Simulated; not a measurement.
# Dielectric response of Li2S (111) films, part 3 of 5

Wanted: ε of antifluorite Li2S (111) by finite fields on slabs, and the band edges against the vacuum where run.

Plane-wave DFT, PBE, built-in PAW (set soft_1); PAW set soft_1 (the session's first sound run).

So far, gap on the k-mesh (eV): step 2 (relaxing the slab, 6 atoms, units 2) 3.58; step 4 (applied field, field -0.05 V/Å) 3.56; step 6 (field 0.05 V/Å, other threshold, other force threshold) 3.57; step 7 (field -0.05 V/Å, other threshold, other force threshold) 3.57; step 9 (9 atoms, units 3) 3.62.

### Step 10. Atoms held, 9 atoms, units 3, field 0.05 V/Å

The input, input.yaml:

```yaml
crystal:
  lattice:
    - [4.0446507879, -2.9e-09, 0.0]
    - [-2.0223253915, 3.5027703332, 0.0]
    - [0.0, 0.0, 26.2561088494]
  atoms:
    - { symbol: Li, position: [0.6666666667, 0.3333333333, 0.3495615666] }
    - { symbol: S, position: [0.3333333333, 0.6666666667, 0.3737341104] }
    - { symbol: Li, position: [0.0, 0.0, 0.4065591184] }
    - { symbol: Li, position: [0.3333333333, 0.6666666667, 0.4683247603] }
    - { symbol: S, position: [0.0, 0.0, 0.5000000012] }
    - { symbol: Li, position: [0.6666666667, 0.3333333333, 0.531675236] }
    - { symbol: Li, position: [0.0, 0.0, 0.5934408824] }
    - { symbol: S, position: [0.6666666667, 0.3333333333, 0.6262658943] }
    - { symbol: Li, position: [0.3333333333, 0.6666666667, 0.6504384304] }
kpoints:
  mp_grid: { grid: [6, 6, 1] }
hamiltonian:
  xc: pbe
  pseudopotentials: { kind: paw, paw: { folder: soft_1 } }
scf:
  occupations: { method: fixed }
  convergence: { dr2_threshold: 1.0e-10 }
efield:
  axis: 3
  dipole_correction: true
  ramp_position: 0.97
  ramp_width: 0.06
  amplitude: 0.05
output:
  write_potential: true
  write_density: true
  volumetric_format: npy
```

Run with:

```bash
dft run input.yaml --threads 4 --pin off --max-ram 8192MiB --backend cpu --events-out ev --progress --plain --runs-dir out
```

Numbers of over 12 decimals in the logs are rounded to 6 here.

What it wrote:

```text
[...]
Crystal: 9 atoms, lattice volume = 371.983 Å³
Basis set: ecut = 420 eV, 7299 PW (Γ)
Bands: 27, of which v1, the nominal top of the filled ones, is band 18 counted from 1 (17 counted from 0)
Symmetry: 6 space group operations
k-points: 7 of 36 (time reversal used)
[...]
k-point 0: bands = [... 14 lower, -2.2871, -2.2871, -2.1043, -2.1043, 1.4634, 1.7641, 2.5456, 2.9666, ... 5 higher]
  k-point 1: bands = [... 14 lower, -2.6999, -2.5050, -2.3928, -2.2525, 1.8194, 2.0571, 2.9237, 3.2178, ... 5 higher]
  k-point 2: bands = [... 14 lower, -2.9296, -2.8775, -2.5480, -2.4747, 2.1439, 2.5779, 2.9211, 3.3502, ... 5 higher]
  k-point 6: bands = [... 14 lower, -3.5542, -3.1350, -2.8010, -2.7266, 2.9989, 3.0642, 3.8920, 4.4557, ... 5 higher]
[key lines of the parts left out:]
SCF converged after 12 iterations
Free energy (F): -3945.931535 eV
Fermi energy:    -2.104326 eV
Dipole field:    D = 0.015127 V/Å  (p = 0.031097 e·Å, saw-weighted, corrected)
```

The job ended after 2.8 s (4 threads of Intel Xeon Platinum 8559C (Emerald Rapids), shared host; peak memory 0.59 GiB; 7.3 s of CPU time).

The dipole is 0.0311 e·Å, and the gap on the mesh 3.568 eV.

### Step 11. Single point, 9 atoms, units 3, field -0.05 V/Å

input.yaml, as its differences from that of step 10:

```diff
@@ -28,3 +28,3 @@
   ramp_width: 0.06
-  amplitude: 0.05
+  amplitude: -0.05
 output:
```

What it wrote:

```text
[...]
Crystal: 9 atoms, lattice volume = 371.983 Å³
Basis set: ecut = 420 eV, 7299 PW (Γ)
Bands: 27, of which v1, the nominal top of the filled ones, is band 18 counted from 1 (17 counted from 0)
Symmetry: 6 space group operations
k-points: 7 of 36 (time reversal used)
[...]
k-point 0: bands = [... 14 lower, -2.2871, -2.2871, -2.1043, -2.1043, 1.4634, 1.7641, 2.5456, 2.9666, ... 5 higher]
  k-point 1: bands = [... 14 lower, -2.6999, -2.5050, -2.3928, -2.2525, 1.8194, 2.0571, 2.9237, 3.2178, ... 5 higher]
  k-point 2: bands = [... 14 lower, -2.9296, -2.8775, -2.5480, -2.4747, 2.1439, 2.5779, 2.9211, 3.3502, ... 5 higher]
  k-point 6: bands = [... 14 lower, -3.5542, -3.1350, -2.8010, -2.7266, 2.9989, 3.0642, 3.8920, 4.4557, ... 5 higher]
[key lines of the parts left out:]
SCF converged after 12 iterations
Free energy (F): -3945.931535 eV
Fermi energy:    -2.104326 eV
Dipole field:    D = -0.015127 V/Å  (p = -0.031097 e·Å, saw-weighted, corrected)
```

Wall time 1.9 s (4 threads); peak memory 0.6 GiB; 6.4 s of CPU time.

The dipole is -0.0311 e·Å, and the gap on the mesh 3.568 eV.

### Step 12. Response with the atoms held, 9 atoms, units 3

This step: plane-wave DFT, PBE, built-in PAW (set soft_1); response to a field along the normal, atoms held; PAW set soft_1.

Local field over the applied field, running mean. From the potentials at -0.05 and 0.05 V/Å; running mean over 3.302 Å, taken twice. Local field over applied field against z:

z (Å), local field over applied field and a bar from the least value:
```
      4.5      0.994 ##############################
      5.0      0.985 ##############################
      5.5      0.966 #############################
      6.0      0.930 ###########################
      6.5      0.875 #########################
      7.0      0.799 ######################
      7.5      0.706 ##################
      8.0      0.602 ##############
      8.5      0.499 ##########
      9.0      0.408 #######
      9.5      0.336 ####
     10.0      0.286 ##
     10.5      0.256 
     11.0      0.245 
     11.5      0.245 
     12.0      0.248 
     12.5      0.250 
     13.0      0.251 
     13.5      0.250 
     14.0      0.249 
     14.5      0.246 
     15.0      0.244 
     15.5      0.249 
     16.0      0.268 #
     16.5      0.308 ###
     17.0      0.368 #####
     17.5      0.450 ########
     18.0      0.548 ############
     18.5      0.653 ################
     19.0      0.753 ####################
     19.5      0.839 ########################
     20.0      0.905 ##########################
     20.5      0.950 ############################
     21.0      0.977 #############################
     21.5      0.990 ##############################
     22.0      0.996 ##############################
```

The induced dipole is that of a conductor 7.94 Å thick.

### Step 13. Relaxing in the field, 9 atoms, units 3, field 0.05 V/Å

This step: plane-wave DFT, PBE, built-in PAW (set soft_1); PAW set soft_1.

The same pair of relaxations in the field for this thickness.

input.yaml, as its differences from that of step 11:

```diff
@@ -28,3 +28,6 @@
   ramp_width: 0.06
-  amplitude: -0.05
+  amplitude: 0.05
+relax:
+  f_tol: 0.0006
+  max_steps: 70
 output:
```

What it wrote:

```text
[...]
Crystal: 9 atoms, lattice volume = 371.983 Å³
Basis set: ecut = 420 eV, 7299 PW (Γ), exchange–correlation on 60×60×360 points (8 copies of the dense FFT grid, shifted against one another)
Bands: 27, of which v1, the nominal top of the filled ones, is band 18 counted from 1 (17 counted from 0)
Symmetry: 6 space group operations
k-points: 7 of 36 (time reversal used)
[...]
- { symbol: S, position: [0.333333, 0.666667, 0.373602] }
    - { symbol: Li, position: [0, 0, 0.406568] }
    - { symbol: Li, position: [0.333333, 0.666667, 0.468337] }
    - { symbol: S, position: [0, 0, 0.499892] }
    - { symbol: Li, position: [0.666667, 0.333333, 0.531692] }
    - { symbol: Li, position: [0, 0, 0.593463] }
    - { symbol: S, position: [0.666667, 0.333333, 0.626153] }
    - { symbol: Li, position: [0.333333, 0.666667, 0.650595] }
[key lines of the parts left out:]
SCF converged after 5 iterations
Free energy (F): -3945.931651 eV
Fermi energy:    -2.107720 eV
Dipole field:    D = 0.018356 V/Å  (p = 0.037735 e·Å, saw-weighted, corrected)
```

Elapsed: 3.1 s, on 4 threads; peak memory 0.62 GiB; 11 s of CPU time.

No atom moved by 0.005 Å in the relaxation.

The relaxation took 3 steps and lowered the energy by 1.7e-4 eV; the largest force on the free atoms ends at 1.9e-4 eV/Å.

The dipole is 0.0377 e·Å, and the gap on the mesh 3.594 eV.

### Step 14. Relaxing in the field, 9 atoms, units 3, field -0.05 V/Å

The opposite sign, again from the field-free geometry; the difference of the two cancels what relaxes without a field.

input.yaml, as its differences from that of step 13:

```diff
@@ -28,3 +28,3 @@
   ramp_width: 0.06
-  amplitude: 0.05
+  amplitude: -0.05
 relax:
```

What it wrote:

```text
[...]
Crystal: 9 atoms, lattice volume = 371.983 Å³
Basis set: ecut = 420 eV, 7299 PW (Γ), exchange–correlation on 60×60×360 points (8 copies of the dense FFT grid, shifted against one another)
Bands: 27, of which v1, the nominal top of the filled ones, is band 18 counted from 1 (17 counted from 0)
Symmetry: 6 space group operations
k-points: 7 of 36 (time reversal used)
[...]
- { symbol: S, position: [0.333333, 0.666667, 0.373847] }
    - { symbol: Li, position: [0, 0, 0.406537] }
    - { symbol: Li, position: [0.333333, 0.666667, 0.468308] }
    - { symbol: S, position: [0, 0, 0.500108] }
    - { symbol: Li, position: [0.666667, 0.333333, 0.531663] }
    - { symbol: Li, position: [0, 0, 0.593432] }
    - { symbol: S, position: [0.666667, 0.333333, 0.626398] }
    - { symbol: Li, position: [0.333333, 0.666667, 0.650302] }
[key lines of the parts left out:]
SCF converged after 5 iterations
Free energy (F): -3945.931651 eV
Fermi energy:    -2.107720 eV
Dipole field:    D = -0.018356 V/Å  (p = -0.037735 e·Å, saw-weighted, corrected)
```

Elapsed: 3.1 s, on 4 threads; peak memory 0.63 GiB; 11 s of CPU time.

No atom moved by 0.005 Å in the relaxation.

The relaxation took 3 steps and lowered the energy by 1.7e-4 eV; the largest force on the free atoms ends at 1.9e-4 eV/Å.

The dipole is -0.0377 e·Å, and the gap on the mesh 3.594 eV.

### Step 15. Response with the atoms relaxed, 9 atoms, units 3

This step: plane-wave DFT, PBE, built-in PAW (set soft_1); response to a field along the normal, atoms relaxed; PAW set soft_1.

Local field over the applied field, running mean. From the potentials at -0.05 and 0.05 V/Å; running mean over 3.302 Å, taken twice. Local field over applied field against z:

```
z (Å)  local field over applied field
    5                           0.986
    6                           0.902
    7                           0.707
    8                           0.482
    9                           0.225
   10                           0.168
   11                           0.107
   12                           0.137
   13                           0.142
   14                           0.147
   15                           0.111
   16                           0.147
   17                           0.195
   18                           0.412
   19                           0.663
   20                           0.849
   21                           0.979
   22                           0.997
```

The induced dipole is that of a conductor 9.64 Å thick.

### Step 16. Relaxation, 15 atoms, units 5

This step: plane-wave DFT, PBE, built-in PAW (set soft_1); PAW set soft_1.

System of this step: Li2S (111), 5 units. The cell holds 15 atoms: 10 Li and 5 S. Its edges and angles: a = 4.045 Å, b = 4.045 Å, c = 32.861 Å, α = 90.0°, β = 90.0°, γ = 120.0°. It derives from Li2S (antifluorite Li2S). Vacuum lies along c.

The next thickness, treated alike, so that differences show the interior and the faces cancel.

The input, input.yaml:

```yaml
crystal:
  lattice:
    - [4.04465079, 0.0, 0.0]
    - [-2.02232539, 3.50277033, 0.0]
    - [0.0, 0.0, 32.8609959289]
  atoms:
    - { symbol: Li, position: [0.66666667, 0.33333333, 0.2738809262] }
    - { symbol: S, position: [0.33333333, 0.66666667, 0.2990052677] }
    - { symbol: Li, position: [0.0, 0.0, 0.3241296092] }
    - { symbol: Li, position: [0.33333333, 0.66666667, 0.3743782923] }
    - { symbol: S, position: [0.0, 0.0, 0.3995026339] }
    - { symbol: Li, position: [0.66666667, 0.33333333, 0.4246269754] }
    - { symbol: Li, position: [0.0, 0.0, 0.4748756585] }
    - { symbol: S, position: [0.66666667, 0.33333333, 0.5] }
    - { symbol: Li, position: [0.33333333, 0.66666667, 0.5251243415] }
    - { symbol: Li, position: [0.66666667, 0.33333333, 0.5753730246] }
    - { symbol: S, position: [0.33333333, 0.66666667, 0.6004973661] }
    - { symbol: Li, position: [0.0, 0.0, 0.6256217077] }
    - { symbol: Li, position: [0.33333333, 0.66666667, 0.6758703908] }
    - { symbol: S, position: [0.0, 0.0, 0.7009947323] }
    - { symbol: Li, position: [0.66666667, 0.33333333, 0.7261190738] }
kpoints:
  mp_grid: { grid: [6, 6, 1] }
hamiltonian:
  xc: pbe
  pseudopotentials: { kind: paw, paw: { folder: soft_1 } }
scf:
  occupations: { method: fixed }
  convergence: { dr2_threshold: 1.0e-09 }
efield:
  axis: 3
  dipole_correction: true
  ramp_position: 0.97
  ramp_width: 0.06
relax:
  f_tol: 0.003
  max_steps: 100
output:
  eigenvalues: true
  dos: { projected: true, e_range: [-7, 7] }
  write_potential: true
  write_density: true
  volumetric_format: npy
checkpoint:
  write: rel5.run
  compress: false
  write_wavefunctions: false
```

What it wrote:

```text
[...]
Crystal: 15 atoms, lattice volume = 465.558 Å³
Basis set: ecut = 420 eV, 9121 PW (Γ), exchange–correlation on 60×60×450 points (8 copies of the dense FFT grid, shifted against one another)
Bands: 45, of which v1, the nominal top of the filled ones, is band 30 counted from 1 (29 counted from 0)
Symmetry: 6 space group operations
[...]
- { symbol: Li, position: [0.333333, 0.666667, 0.524979] }
    - { symbol: Li, position: [0.666667, 0.333333, 0.575163] }
    - { symbol: S, position: [0.333333, 0.666667, 0.600101] }
    - { symbol: Li, position: [0, 0, 0.625464] }
    - { symbol: Li, position: [0.333333, 0.666667, 0.674779] }
    - { symbol: S, position: [0, 0, 0.701023] }
    - { symbol: Li, position: [0.666667, 0.333333, 0.720334] }
[key lines of the parts left out:]
SCF converged after 6 iterations
Free energy (F): -6576.944269 eV
Fermi energy:    -1.207415 eV
Dipole field:    D = 0.000000 V/Å  (p = 0.000001 e·Å, saw-weighted, corrected)
Work function:   Φ+ = 4.6802 eV   Φ− = 4.6802 eV
```

The job ended after 14 s (4 threads; peak memory 0.85 GiB).

Relaxation path:

```
step  energy less that of the first step (eV)  largest force component (eV/Å)
   1                                   0.0000                          0.3919
   2                                  -0.0693                          0.0540
   3                                  -0.0719                          0.0177
   4                                  -0.0720                          0.0119
   5                                  -0.0721                          0.0005
```

Forces are held to the 6 operations that the run works with; a distortion that breaks them can't arise in this run.

The atoms that moved most (Å):

```
atom     dx     dy      dz  length
Li15  0.000  0.000  -0.190   0.190
 Li1  0.000  0.000   0.190   0.190
Li13  0.000  0.000  -0.036   0.036
 Li3  0.000  0.000   0.036   0.036
  S5  0.000  0.000   0.013   0.013
 S11  0.000  0.000  -0.013   0.013
 Li6  0.000  0.000   0.007   0.007
Li10  0.000  0.000  -0.007   0.007
```

Running mean over 3.302 Å of the planar mean; the ramp of the sawtooth is left out. The electron's electrostatic potential energy less the highest filled level by z:

z (Å), electron's electrostatic potential energy less the highest filled level (eV) and a bar from the least value:
```
        4       4.68 ##############################
        5       4.68 ##############################
        6       4.66 ##############################
        7       4.45 #############################
        8       2.46 ##################
        9       0.00 #####
       10      -0.84 #
       11      -0.99 
       12      -0.82 #
       13      -0.80 #
       14      -0.79 #
       15      -0.82 #
       16      -0.80 #
       17      -0.80 #
       18      -0.82 #
       19      -0.79 #
       20      -0.80 #
       21      -0.82 #
       22      -1.02 
       23      -0.79 #
       24       0.25 #######
       25       2.86 ####################
       26       4.52 #############################
       27       4.67 ##############################
       28       4.68 ##############################
       29       4.68 ##############################
```

The relaxation took 5 steps and lowered the energy by 0.072 eV; the largest force on the free atoms ends at 5.1e-4 eV/Å.

The gap is 3.59 eV, with the valence edge 4.68 eV and the conduction edge 1.09 eV under the upper vacuum level.

### Step 17. Atoms held, 15 atoms, units 5, field 0.05 V/Å

The input, input.yaml:

```yaml
crystal:
  lattice:
    - [4.0446507879, -2.9e-09, 0.0]
    - [-2.0223253915, 3.5027703332, 0.0]
    - [0.0, 0.0, 32.8609959289]
  atoms:
    - { symbol: Li, position: [0.6666666667, 0.3333333333, 0.2796664855] }
    - { symbol: S, position: [0.3333333333, 0.6666666667, 0.2989774981] }
    - { symbol: Li, position: [0.0, 0.0, 0.3252210475] }
    - { symbol: Li, position: [0.3333333333, 0.6666666667, 0.374536346] }
    - { symbol: S, position: [0.0, 0.0, 0.3998985034] }
    - { symbol: Li, position: [0.6666666667, 0.3333333333, 0.4248374539] }
    - { symbol: Li, position: [0.0, 0.0, 0.4750210885] }
    - { symbol: S, position: [0.6666666667, 0.3333333333, 0.5000000008] }
    - { symbol: Li, position: [0.3333333333, 0.6666666667, 0.5249789124] }
    - { symbol: Li, position: [0.6666666667, 0.3333333333, 0.5751625467] }
    - { symbol: S, position: [0.3333333333, 0.6666666667, 0.6001014979] }
    - { symbol: Li, position: [0.0, 0.0, 0.6254636539] }
    - { symbol: Li, position: [0.3333333333, 0.6666666667, 0.674778952] }
    - { symbol: S, position: [0.0, 0.0, 0.7010225011] }
    - { symbol: Li, position: [0.6666666667, 0.3333333333, 0.7203335126] }
kpoints:
  mp_grid: { grid: [6, 6, 1] }
hamiltonian:
  xc: pbe
  pseudopotentials: { kind: paw, paw: { folder: soft_1 } }
scf:
  occupations: { method: fixed }
  convergence: { dr2_threshold: 1.0e-10 }
efield:
  axis: 3
  dipole_correction: true
  ramp_position: 0.97
  ramp_width: 0.06
  amplitude: 0.05
output:
  write_potential: true
  write_density: true
  volumetric_format: npy
```

What it wrote:

```text
[...]
Crystal: 15 atoms, lattice volume = 465.558 Å³
Basis set: ecut = 420 eV, 9121 PW (Γ)
Bands: 45, of which v1, the nominal top of the filled ones, is band 30 counted from 1 (29 counted from 0)
Symmetry: 6 space group operations
k-points: 7 of 36 (time reversal used)
[...]
k-point 0: bands = [... 26 lower, -1.3093, -1.3093, -1.1884, -1.1884, 2.3106, 2.6070, 3.2917, 3.5504, ... 11 higher]
  k-point 1: bands = [... 26 lower, -1.6483, -1.4767, -1.4009, -1.3230, 2.6403, 2.9467, 3.7228, 3.8748, ... 11 higher]
  k-point 2: bands = [... 26 lower, -1.8021, -1.7943, -1.5997, -1.5622, 2.9149, 3.2122, 3.5351, 3.8268, ... 11 higher]
  k-point 6: bands = [... 26 lower, -2.2101, -2.1879, -1.9800, -1.8249, 3.7699, 3.9848, 4.1661, 4.1971, ... 11 higher]
[key lines of the parts left out:]
SCF converged after 12 iterations
Free energy (F): -6576.945637 eV
Fermi energy:    -1.188371 eV
Dipole field:    D = 0.019509 V/Å  (p = 0.050193 e·Å, saw-weighted, corrected)
```

It took 3.4 s on 4 threads; peak memory 0.81 GiB; 13 s of CPU time.

The dipole is 0.0502 e·Å, and the gap on the mesh 3.499 eV.

### Step 18. Atoms held, 15 atoms, units 5, field -0.05 V/Å

input.yaml, as its differences from that of step 17:

```diff
@@ -34,3 +34,3 @@
   ramp_width: 0.06
-  amplitude: 0.05
+  amplitude: -0.05
 output:
```

What it wrote:

```text
[...]
Crystal: 15 atoms, lattice volume = 465.558 Å³
Basis set: ecut = 420 eV, 9121 PW (Γ)
Bands: 45, of which v1, the nominal top of the filled ones, is band 30 counted from 1 (29 counted from 0)
Symmetry: 6 space group operations
k-points: 7 of 36 (time reversal used)
[...]
k-point 0: bands = [... 26 lower, -1.3093, -1.3093, -1.1884, -1.1884, 2.3106, 2.6070, 3.2917, 3.5504, ... 11 higher]
  k-point 1: bands = [... 26 lower, -1.6483, -1.4767, -1.4009, -1.3230, 2.6403, 2.9467, 3.7228, 3.8748, ... 11 higher]
  k-point 2: bands = [... 26 lower, -1.8021, -1.7943, -1.5997, -1.5622, 2.9149, 3.2122, 3.5351, 3.8268, ... 11 higher]
  k-point 6: bands = [... 26 lower, -2.2101, -2.1879, -1.9800, -1.8249, 3.7699, 3.9848, 4.1661, 4.1971, ... 11 higher]
[key lines of the parts left out:]
SCF converged after 12 iterations
Free energy (F): -6576.945637 eV
Fermi energy:    -1.188372 eV
Dipole field:    D = -0.019508 V/Å  (p = -0.050191 e·Å, saw-weighted, corrected)
```

It took 3.4 s on 4 threads; peak memory 0.81 GiB; 13 s of CPU time.

The dipole is -0.0502 e·Å, and the gap on the mesh 3.499 eV.

(Continued in part 4 of 5.)

[Logs are printed without paths, hosts, clocks, repeated set-up lines and the standing remarks that a program may print on its own settings, such as how far it seeks lower states.]

[Hosts, paths, dates, database ids (printed as entryN), source tags and the programs' standing remarks are cut or masked in the printed files.]

[Maps of the electrostatic potential energy from the program leave out the sawtooth potential of an applied field or a dipole correction, so their vacuum need not be flat; planar profiles and work functions include it.]
